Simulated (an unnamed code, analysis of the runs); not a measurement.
# Scatterers in a linear Ni chain

Wanted: T(E), conductance and thermopower of the chain with each of a few defects.

Calculated with the unnamed code; DFT LDA, plane waves, PAW; relaxation of a chain's period, in the first sound run; inputs show where later runs differ.

Report form: the programs' logs are mostly left out.

### 1. The structure

The cell holds 1 atom: 1 Ni. Cell: a = 7.500 Å, b = 7.500 Å, c = 2.306 Å, α = 90.0°, β = 90.0°, γ = 90.0°. Vacuum lies along a and b. The structure's axis is c.

### 2. The relaxed wire

Band widths follow the bond lengths, so the chain is relaxed first. The atoms and the third cell vector are free; the box across stays fixed as vacuum. Moments are seeded so that a magnetic state can form if it lies lower. A Fermi-Dirac smearing is set since the result may be a metal. The pressure printed is a third of the stress's trace over the whole box, vacuum included; only the stress along the axis is relaxed.

The input, input.yaml:

```yaml
crystal:
  lattice:
    - [7.5, 0.0, 0.0]
    - [0.0, 7.5, 0.0]
    - [0.0, 0.0, 2.3064]
  atoms:
    - { symbol: Ni, position: [0.5, 0.5, 0.0], spin: 1.0 }
magnetization:
  spin_polarized: true
kpoints:
  mp_grid: { grid: [1, 1, 35] }
scf:
  occupations: { method: fermi_dirac, width: 0.05 }
hamiltonian:
  xc: lda
relax:
  cell: { fix: [a, b, alpha, beta, gamma] }
  max_steps: 60
```

Run with:

```
$ dft run input.yaml --threads 4 --pin off --max-ram 8192MiB --backend cpu --events-out ev --progress --plain --runs-dir out
```

It took 6.9 s on 4 threads of AMD EPYC 7B13 (Zen 3), shared host; peak memory 0.45 GiB.

Relaxation path:

```csv
step,energy less that of the first step (eV),largest force component (eV/Å),pressure (GPa),volume (Å³)
1,0.0000,0.0000,-1.32,129.73
2,-0.0858,0.0000,-1.02,125.59
3,-0.1578,0.0000,-0.27,119.27
4,-0.1601,0.0000,-0.06,117.97
5*,-0.1595,0.0000,-0.05,117.97
6,-0.1595,0.0000,-0.07,118.06
7*,-0.1595,0.0000,-0.07,118.06
```

Relaxation steps marked * repeat the geometry before them on a plane-wave basis chosen anew for their cell, so energy and pressure can jump there.

```csv
cell as run,before,after,change
c (Å),2.306,2.099,-9.0 %
```

Final coordinates:

```cif
data_structure
_symmetry_space_group_name_H-M 'P 1'
_symmetry_Int_Tables_number 1
_cell_length_a 7.5000
_cell_length_b 7.5000
_cell_length_c 2.0989
_cell_angle_alpha 90.000
_cell_angle_beta 90.000
_cell_angle_gamma 90.000
_cell_volume 118.06
loop_
_atom_site_label
_atom_site_type_symbol
_atom_site_fract_x
_atom_site_fract_y
_atom_site_fract_z
_atom_site_occupancy
Ni1 Ni 0.50000 0.50000 0.00000 1
```

Numbers from this step:

| Item | Value |
| --- | --- |
| energy at zero smearing | -5769.9289 eV |
| total moment | 1.102 μB |
| absolute moment | 1.138 μB |
| cell length along the wire | 2.099 Å |

Site moment by atom:

```csv
atom,site moment (μB)
Ni1,1.06
```

The cell's length comes to 2.099 Å with an absolute moment of 1.14 μB a cell.

### 3. The wire at its relaxed period

This step: DFT LDA, plane waves, PAW; channels and complex bands of a perfect chain (unnamed code).

At the relaxed period the Bloch states of the perfect chain are found at each energy: those that move forward count the open channels, and those that decay describe how a disturbance dies away inside the wire itself. An energy step of 0.035 eV is under the 0.039 eV that the program asks for its thermal average at 300 K.

input.yaml, the sections that differ from step 2:

```yaml
crystal:
  lattice:
    - [7.5, 0.0, 0.0]
    - [0.0, 7.5, 0.0]
    - [0.0, 0.0, 2.0988721121]
  atoms:
    - { symbol: Ni, position: [0.5, 0.5, 0.0], spin: 1.06 }
kpoints:
  mp_grid: { grid: [1, 1, 39] }
output:
  transmission:
    e_range: [-2, 2]
    de: 0.035
    kmesh: [1, 1]
    reduced_basis: true
    leads: [[0, 0]]
# magnetization, scf, hamiltonian: as in step 2
# relax: removed
```

It took 12 s on 4 threads; peak memory 0.46 GiB; 41 s of CPU time.

This step gave:

* energy at zero smearing: -5769.9275 eV
* total moment: 1.113 μB
* absolute moment: 1.143 μB
* channels at the energy nearest the Fermi level, spin up: 1
* channels at the energy nearest the Fermi level, spin down: 6
* conductance of the lead as this run defines it: 3.360 G₀
* band gap: 0 eV

Table of open channels of the lead by energy, zero at the Fermi level:

```csv
energy (eV),spin up,spin down
-2.00,3,3
-1.90,4,3
-1.79,4,3
-1.69,4,3
-1.58,6,3
-1.48,6,3
-1.37,6,4
-1.23,6,4
-1.12,6,4
-1.02,6,4
-0.92,4,4
-0.81,4,4
-0.70,4,4
-0.60,4,6
-0.49,3,6
-0.39,1,6
-0.28,1,6
-0.18,1,6
-0.07,1,6
-0.01,1,6
0.07,1,4
0.17,1,4
0.28,1,4
0.38,1,4
0.48,1,4
0.59,1,3
0.69,1,3
0.80,1,1
0.91,1,1
1.01,1,1
1.11,1,1
1.22,1,1
1.36,1,1
1.47,1,1
1.57,1,1
1.68,1,1
1.78,1,1
1.89,1,1
1.99,1,1
```

Spin up; the slowest values at each energy, most degenerate partners merged, listed up to 1.5 1/Å. Im kz of the slowest decaying states against energy, zero at the Fermi level:

```csv
energy (eV),decay 1 (Å⁻¹),decay 2 (Å⁻¹),decay 3 (Å⁻¹),decay 4 (Å⁻¹)
-2.000,0.183,0.689,0.692,1.33
-1.790,0.499,0.502,1.31,1.34
-1.615,0.175,0.183,1.29,1.32
-1.405,1.27,1.30,1.45,-
-1.195,1.26,1.28,1.42,-
-0.985,1.24,1.26,1.40,-
-0.810,0.390,0.391,1.22,1.24
-0.600,0.622,0.622,1.20,1.22
-0.390,0.124,0.237,0.768,0.768
-0.215,0.209,0.331,0.860,0.860
-0.005,0.269,0.416,0.950,0.951
0.205,0.308,0.483,1.03,1.03
0.415,0.334,0.541,1.09,1.09
0.590,0.348,0.582,1.07,1.11
0.800,0.358,0.627,1.04,1.10
1.010,0.360,0.668,1.02,1.08
1.185,0.356,0.698,0.992,1.07
1.395,0.345,0.732,0.963,1.06
1.605,0.327,0.762,0.932,1.05
1.815,0.301,0.791,0.901,1.04
```

Spin down; the slowest values at each energy, most degenerate partners merged, listed up to 1.5 1/Å. The Im kz of the slowest decaying states by energy, zero at the Fermi level:

```csv
energy (eV),decay 1 (Å⁻¹),decay 2 (Å⁻¹),decay 3 (Å⁻¹),decay 4 (Å⁻¹)
-2.0000,0.501,1.05,1.06,1.31
-1.7550,0.389,0.968,0.976,1.29
-1.5100,0.220,0.874,0.881,1.26
-1.2650,0.755,0.762,1.24,1.29
-0.9850,0.563,0.569,1.21,1.26
-0.7400,0.230,0.242,1.19,1.24
-0.4950,1.17,1.21,1.36,-
-0.2500,1.14,1.18,1.34,-
-0.0050,1.12,1.15,1.31,1.50
0.2400,0.466,0.466,1.10,1.12
0.4850,0.672,0.673,1.08,1.09
0.7650,0.0653,0.257,0.826,0.826
1.0100,0.179,0.372,0.927,0.927
1.2550,0.225,0.456,0.990,1.01
1.5000,0.246,0.522,0.955,0.996
1.7450,0.248,0.579,0.919,0.980
```

By hand: the program gives 4.6287 × 10^14 S/m² over the cell's cross-section of 56.25 Å² = 5.625 × 10^-19 m², so one cell conducts 2.604 × 10^-4 S. Divided by G0 = 2e²/h = 7.748 × 10^-5 S this is 3.36 G0, a resistance of 3.84 kΩ.

At the computed energy nearest the Fermi level there are 1 spin-up and 6 spin-down channels, and the thermal average gives 3.36 G₀.

### 4. Relaxation of the scattering region, 14 atoms, defect one Ni replaced by Al

This step: DFT LDA, plane waves, PAW; relaxation of a junction in a chain, ends held (unnamed code).

System of this step: linear Ni chain, one Ni replaced by Al. The cell holds 14 atoms: 13 Ni and 1 Al. Its edges and angles: a = 7.500 Å, b = 7.500 Å, c = 29.330 Å, α = 90.0°, β = 90.0°, γ = 90.0°. Regions: held atoms, 7 atoms (7 Ni); free atoms, 7 atoms (6 Ni and 1 Al). Vacuum lies along a and b. The structure's axis is c.

7 atoms at the defect are free to relax, while 7 stay where the perfect chain has them, so that the ends still repeat as a lead.

The input, input.yaml:

```yaml
crystal:
  lattice:
    - [7.5, 0.0, 0.0]
    - [0.0, 7.5, 0.0]
    - [0.0, 0.0, 29.3302095691]
  atoms:
    - { symbol: Ni, position: [0.5, 0.5, 0.0], spin: 1.06 }
    - { symbol: Ni, position: [0.5, 0.5, 0.071560079], spin: 1.06 }
    - { symbol: Ni, position: [0.5, 0.5, 0.143120158], spin: 1.06 }
    - { symbol: Ni, position: [0.5, 0.5, 0.214680237], spin: 1.06 }
    - { symbol: Ni, position: [0.5, 0.5, 0.286240316], spin: 1.06 }
    - { symbol: Ni, position: [0.5, 0.5, 0.357800395], spin: 1.06 }
    - { symbol: Ni, position: [0.5, 0.5, 0.429360474], spin: 1.06 }
    - { symbol: Al, position: [0.5, 0.5, 0.5] }
    - { symbol: Ni, position: [0.5, 0.5, 0.570639526], spin: 1.06 }
    - { symbol: Ni, position: [0.5, 0.5, 0.642199605], spin: 1.06 }
    - { symbol: Ni, position: [0.5, 0.5, 0.713759684], spin: 1.06 }
    - { symbol: Ni, position: [0.5, 0.5, 0.785319763], spin: 1.06 }
    - { symbol: Ni, position: [0.5, 0.5, 0.856879842], spin: 1.06 }
    - { symbol: Ni, position: [0.5, 0.5, 0.928439921], spin: 1.06 }
magnetization:
  spin_polarized: true
kpoints:
  mp_grid: { grid: [1, 1, 3] }
scf:
  occupations: { method: fermi_dirac, width: 0.05 }
hamiltonian:
  xc: lda
relax:
  constraints: [{ sites: [0, 1, 2, 3, 11, 12, 13] }]
  f_tol: 0.03
  max_steps: 40
```

Wall time 65 s (4 threads); peak memory 3.6 GiB; 4.1 min of CPU time.

Step by step:

```csv
step,energy less that of the first step (eV),largest force component (eV/Å)
1,0.0000,1.0259
2,-0.1197,0.4552
3,-0.1502,0.0826
4,-0.1506,0.0183
```

Forces are held to the 16 operations that the run works with; a distortion that breaks them can't arise in this run.

The atoms that moved most (Å):

```csv
atom,dx,dy,dz,length
Ni9,0.000,0.000,0.102,0.102
Ni7,0.000,0.000,-0.102,0.102
Ni10,0.000,0.000,0.095,0.095
Ni6,0.000,0.000,-0.095,0.095
Ni11,0.000,0.000,0.044,0.044
Ni5,0.000,0.000,-0.044,0.044
```

This step gave:

```yaml
energy_at_zero_smearing: -75520.6345 eV
total_moment: 13.63 μB
absolute_moment: 13.99 μB
```

Site moment by atom:

```csv
atom,site moment (μB)
Ni1,1.08
Ni2,1.07
Ni3,1.05
Ni4,1.06
Ni5,1.06
Ni6,1.01
Ni7,0.64
Al8,-0.01
Ni9,0.64
Ni10,1.01
Ni11,1.06
Ni12,1.06
Ni13,1.05
Ni14,1.07
```

The largest force component on a free atom ends at 0.018 eV/Å, under the limit of 0.03. Al ends nearest to Ni at 2.17 Å and Ni at 2.17 Å.

### 5. Transmission between the leads, 14 atoms, defect one Ni replaced by Al

This step: DFT LDA, plane waves, PAW; transmission of a junction in a chain (unnamed code).

The cell is now read as a scatterer between two semi-infinite leads, named by two sites one period apart. The scattering states in its self-consistent potential are matched to the leads' states at each energy. One point across is taken, as for a wire in vacuum.

The input, input.yaml:

```yaml
crystal:
  lattice:
    - [7.5, 0.0, 0.0]
    - [0.0, 7.5, 0.0]
    - [0.0, 0.0, 29.3302095691]
  atoms:
    - { symbol: Ni, position: [0.5, 0.5, 0.0], spin: 1.06 }
    - { symbol: Ni, position: [0.5, 0.5, 0.071560079], spin: 1.06 }
    - { symbol: Ni, position: [0.5, 0.5, 0.143120158], spin: 1.06 }
    - { symbol: Ni, position: [0.5, 0.5, 0.214680237], spin: 1.06 }
    - { symbol: Ni, position: [0.5, 0.5, 0.2847419924], spin: 1.06 }
    - { symbol: Ni, position: [0.5, 0.5, 0.3545538013], spin: 1.01 }
    - { symbol: Ni, position: [0.5, 0.5, 0.4258974058], spin: 0.64 }
    - { symbol: Al, position: [0.5, 0.5, 0.5] }
    - { symbol: Ni, position: [0.5, 0.5, 0.5741025942], spin: 0.64 }
    - { symbol: Ni, position: [0.5, 0.5, 0.6454461987], spin: 1.01 }
    - { symbol: Ni, position: [0.5, 0.5, 0.7152580076], spin: 1.06 }
    - { symbol: Ni, position: [0.5, 0.5, 0.785319763], spin: 1.06 }
    - { symbol: Ni, position: [0.5, 0.5, 0.856879842], spin: 1.06 }
    - { symbol: Ni, position: [0.5, 0.5, 0.928439921], spin: 1.06 }
magnetization:
  spin_polarized: true
kpoints:
  mp_grid: { grid: [1, 1, 5] }
scf:
  occupations: { method: fermi_dirac, width: 0.05 }
hamiltonian:
  xc: lda
output:
  transmission:
    e_range: [-2, 2]
    de: 0.035
    kmesh: [1, 1]
    reduced_basis: true
    leads: [[13, 0]]
  dos: { projected: true, e_range: [-4, 3] }
  write_potential: true
  write_density: true
  volumetric_format: npy
  elf: true
```

Elapsed: 1.7 min, on 4 threads; peak memory 4.5 GiB; 6.2 min of CPU time.

This step gave:

- energy at zero smearing: -75520.6259 eV
- total moment: 13.52 μB
- absolute moment: 13.93 μB
- transmission at the energy nearest the Fermi level, spin up: 0.9697
- transmission at the energy nearest the Fermi level, spin down: 1.485
- step of the lead's Hamiltonian: 27.5 meV
- conductance of the junction: 1.223 G₀

The transmission by energy, zero at the Fermi level:

```csv
energy (eV),spin up,spin down
-2.000,1.02,0.964
-1.790,1.03,1.00
-1.615,1.13,1.06
-1.405,1.18,1.06
-1.195,1.24,1.16
-0.985,1.62,1.28
-0.845,1.87,1.36
-0.810,1.82,1.38
-0.600,1.06,1.44
-0.390,0.993,1.42
-0.320,1.000,1.41
-0.215,0.995,1.43
-0.040,0.975,1.52
-0.005,0.970,1.49
0.205,0.939,1.38
0.415,0.910,1.25
0.590,0.888,1.24
0.800,0.863,0.893
1.010,0.839,0.860
1.185,0.819,0.836
1.395,0.794,0.809
1.605,0.768,0.784
1.815,0.741,0.759
```

Open channels of the lead against energy, zero at the Fermi level:

```csv
energy (eV),spin up,spin down
-2.000,3,3
-1.790,4,3
-1.615,4,3
-1.405,6,4
-1.195,6,4
-0.985,6,4
-0.810,4,4
-0.600,3,6
-0.390,1,6
-0.215,1,6
-0.005,1,6
0.205,1,4
0.415,1,4
0.590,1,3
0.800,1,1
1.010,1,1
1.185,1,1
1.395,1,1
1.605,1,1
1.815,1,1
```

Projected DOS an atom over height of the atomic layer and energy from the Fermi level. Layers: Ni Ni Ni Ni Ni Ni Ni Al Ni Ni Ni Ni Ni Ni (hydrogen named only where alone); broadened by a Gaussian of 0.15 eV, since few k-points sample the long cell.

Ten even steps from '0' (0.08 states/eV) to '9' (6.97 states/eV), each cell a mean:
```
00000003000000
00000000000000
00000000000000
11111000001111
11122100012211
33222330332223
34433460643344
44543450543454
66665790975666
56556590956556
65755550555575
66565640465656
45455430345545
33323220223233
32223210123222
11122210122211
11110100010111
11100100010011
21112100012111
00011100011100
00000000000000
00000000000000
```
Columns: height of the atomic layer (Å) from 0 to 27.2; rows upwards: energy from the Fermi level (eV) from -3.98 to 1.47.

Spin density in the ca plane at fractional y = 0.500, with atoms of Ni and Al within 0.2 Å of it.

Values in e/Å³, 11 rows by 16 columns, each cell a mean:
```
0.0 0.0 0.0 0.0 0.0 0.0 0.0 0.0 0.0 0.0 0.0 0.0 0.0 0.0 0.0 0.0
0.0 0.0 0.0 0.0 0.0 0.0 0.0 0.0 0.0 0.0 0.0 0.0 0.0 0.0 0.0 0.0
0.0 0.0 0.0 0.0 0.0 0.0 0.0 0.0 0.0 0.0 0.0 0.0 0.0 0.0 0.0 0.0
0.0 0.0 0.0 0.0 0.0 0.0 0.0 0.0 0.0 0.0 0.0 0.0 0.0 0.0 0.0 0.0
0.2 0.2 0.2 0.2 0.2 0.2 0.1 0.2 0.0 0.0 0.0 0.2 0.0 0.4 0.0 0.4
0.9 0.9 0.9 1.1 0.7 1.1 0.3 0.7 0.0 0.0 0.1 1.0 0.1 1.7 0.1 1.8
0.1 0.1 0.1 0.1 0.1 0.1 0.0 0.1 0.0 0.0 0.0 0.1 0.0 0.1 0.0 0.1
0.0 0.0 0.0 0.0 0.0 0.0 0.0 0.0 0.0 0.0 0.0 0.0 0.0 0.0 0.0 0.0
0.0 0.0 0.0 0.0 0.0 0.0 0.0 0.0 0.0 0.0 0.0 0.0 0.0 0.0 0.0 0.0
0.0 0.0 0.0 0.0 0.0 0.0 0.0 0.0 0.0 0.0 0.0 0.0 0.0 0.0 0.0 0.0
0.0 0.0 0.0 0.0 0.0 0.0 0.0 0.0 0.0 0.0 0.0 0.0 0.0 0.0 0.0 0.0
```
Columns run along c (16.0 Å, from fractional 0.19 to 0.74 of the cell), rows up along a (7.5 Å). Atoms in or near the plane, at fractional coordinates: Ni at (0.21, 0.50), Ni at (0.28, 0.50), Ni at (0.35, 0.50), Ni at (0.43, 0.50), Al at (0.50, 0.50), Ni at (0.57, 0.50), Ni at (0.65, 0.50), Ni at (0.72, 0.50).

Valence density in the ca plane at fractional y = 0.500, with atoms of Ni and Al within 0.2 Å of it. It is the smooth field of the valence electrons, not physical close to the nuclei.

Values in e/Å³, 11 rows by 16 columns, each cell a mean:
```
 0  0  0  0  0  0  0  0  0  0  0  0  0  0  0  0
 0  0  0  0  0  0  0  0  0  0  0  0  0  0  0  0
 0  0  0  0  0  0  0  0  0  0  0  0  0  0  0  0
 0  0  0  0  0  0  0  0  0  0  0  0  0  0  0  0
 3  3  3  4  3  4  2  4  0  0  1  6  1  6  1  6
13 13 12 14 11 15  8 18  0  0  2 24  2 24  2 24
 1  1  1  1  1  1  1  1  0  0  0  2  0  2  0  2
 0  0  0  0  0  0  0  0  0  0  0  0  0  0  0  0
 0  0  0  0  0  0  0  0  0  0  0  0  0  0  0  0
 0  0  0  0  0  0  0  0  0  0  0  0  0  0  0  0
 0  0  0  0  0  0  0  0  0  0  0  0  0  0  0  0
```
Columns run along c (16.0 Å, from fractional 0.19 to 0.74 of the cell), rows up along a (7.5 Å). Atoms in or near the plane, at fractional coordinates: Ni at (0.21, 0.50), Ni at (0.28, 0.50), Ni at (0.35, 0.50), Ni at (0.43, 0.50), Al at (0.50, 0.50), Ni at (0.57, 0.50), Ni at (0.65, 0.50), Ni at (0.72, 0.50).

ELF in the ca plane at fractional y = 0.500, with atoms of Ni and Al within 0.2 Å of it. It is the smooth field of the valence electrons, not physical close to the nuclei.

Ten even steps from '0' (0.00) to '9' (0.79), each cell a mean:
```
00000000000000000000000000000000000000000000
00000000000000000000000000000000000000000000
00000000000000000000000000000000000000000000
11111111111111111101111111111111111111111111
22222222222222222111123332333211112222222222
32222322223322223222235665665322223222233222
32223332223322223322246887887422223222233222
22222322222322223222237986897322223222233222
23442224432234432234436942496344322344322344
25763236853247742258635717265358532367422586
24653235642236532246535824276346422356322465
22332323322323322223336974797333222233232233
32222322223322223222237997997422223222233222
32223332223332233222246776776422223322233222
22222222222222222222234444444322222222222222
11111111111111111111112211122111111111111111
00000000000000000000000000000000000000000000
00000000000000000000000000000000000000000000
00000000000000000000000000000000000000000000
00000000000000000000000000000000000000000000
```
Columns run along c (16.0 Å, from fractional 0.19 to 0.74 of the cell), rows up along a (7.5 Å). Atoms in or near the plane, at fractional coordinates: Ni at (0.21, 0.50), Ni at (0.28, 0.50), Ni at (0.35, 0.50), Ni at (0.43, 0.50), Al at (0.50, 0.50), Ni at (0.57, 0.50), Ni at (0.65, 0.50), Ni at (0.72, 0.50).

By hand: the program gives 1.6840 × 10^14 S/m² over the cell's cross-section of 56.25 Å² = 5.625 × 10^-19 m², so one cell conducts 9.472 × 10^-5 S. Divided by G0 = 2e²/h = 7.748 × 10^-5 S this is 1.22 G0, a resistance of 10.6 kΩ.

The conductance is 1.22 G₀, with 1 spin-up and 6 spin-down channels open in the lead. The lead's Hamiltonian steps by 27.5 meV, which the program calls too much for a lead.

### 6. Conductance and thermopower from T(E), 14 atoms

This step: Landauer integrals over the computed T(E), interpolated linearly between its energies (analysis of the runs above).

Conductance and thermopower are moments of T(E) over the thermal window; sliding the window along E stands for a gate that leaves T(E) rigid.

This step gave:

* conductance at 300 K, interpolated from T(E): 1.222 G₀
* thermopower at 300 K: 1.464 μV/K
* Lorenz number over L0: 0.9911
* spin polarisation of the transmission: -20.88 %

T(E) held rigid; rough near sharp steps of T(E). Table of conductance at 300 K by shift of the leads' level:

```csv
shift of the leads' level (eV),conductance at 300 K (G₀)
-1.65,1.08
-1.55,1.12
-1.45,1.13
-1.40,1.12
-1.30,1.15
-1.20,1.20
-1.10,1.29
-1.05,1.35
-0.95,1.50
-0.85,1.59
-0.75,1.51
-0.65,1.36
-0.60,1.27
-0.50,1.18
-0.40,1.20
-0.30,1.21
-0.20,1.21
-0.15,1.22
-0.05,1.23
0.05,1.21
0.15,1.18
0.20,1.16
0.30,1.12
0.40,1.09
0.50,1.07
0.60,1.06
0.65,1.02
0.75,0.895
0.85,0.871
0.95,0.857
1.05,0.845
1.10,0.838
1.20,0.826
1.30,0.813
1.40,0.801
1.45,0.795
1.55,0.783
1.65,0.771
```

T(E) held rigid; rough near sharp steps of T(E). Table of thermopower at 300 K by shift of the leads' level:

shift of the leads' level (eV), thermopower at 300 K (μV/K) and a bar from the least value:
```
    -1.65       -2.7 ########
    -1.55       -1.8 ##########
    -1.40       -0.3 ############
    -1.30       -2.6 ########
    -1.20       -4.0 #####
    -1.10       -6.3 #
    -0.95       -6.8 
    -0.85       -0.2 #############
    -0.75        6.3 #########################
    -0.65        8.9 ##############################
    -0.50        0.3 ##############
    -0.40       -0.7 ############
    -0.30       -0.2 #############
    -0.15       -0.6 ############
    -0.05        0.0 #############
     0.05        1.7 ################
     0.15        2.1 #################
     0.30        2.5 ##################
     0.40        2.0 #################
     0.50        0.6 ##############
     0.65        8.3 #############################
     0.75        4.9 ######################
     0.85        1.3 ################
     0.95        1.1 ###############
     1.10        1.1 ###############
     1.20        1.1 ###############
     1.30        1.1 ###############
     1.40        1.1 ###############
     1.55        1.1 ###############
     1.65        1.2 ###############
```

The two levels move by half the bias each and T(E) is held rigid. The current from the zero-bias T(E) by bias:

```csv
bias (V),current from the zero-bias T(E) (μA)
0.000,0
0.100,9.46
0.200,18.9
0.300,28.2
0.400,37.4
0.500,46.6
0.600,55.6
0.700,64.6
0.800,73.5
0.900,82.3
1.000,91.1
1.100,99.8
1.200,109
1.300,118
1.400,127
1.500,136
1.600,146
1.700,155
1.800,165
1.900,174
2.000,183
```

By hand, Mott's formula: S = −(π²k²T/3e) d ln T/dE, and π²k²T/3e = 7.33 μV/K × eV at 300 K. The computed T is 2.45 at -0.075 eV and 2.40 at +0.065 eV (both spins added), so d ln T/dE ≈ -0.136 per eV and S ≈ 0.995 μV/K, against 1.46 from the integrals.

The thermopower is 1.46 μV/K. The Lorenz ratio is 0.99, where the Wiedemann-Franz law gives 1. Moving the level by up to 0.1 eV either way gives -0.76 to 1.8 μV/K.

[end of part 1 of 3]

[Logs are printed without paths, hosts, clocks, repeated set-up lines and the standing remarks that a program may print on its own settings, such as how far it seeks lower states.]

[Hosts, paths, dates, database ids (printed as entryN), source tags and the programs' standing remarks are cut or masked in the printed files.]
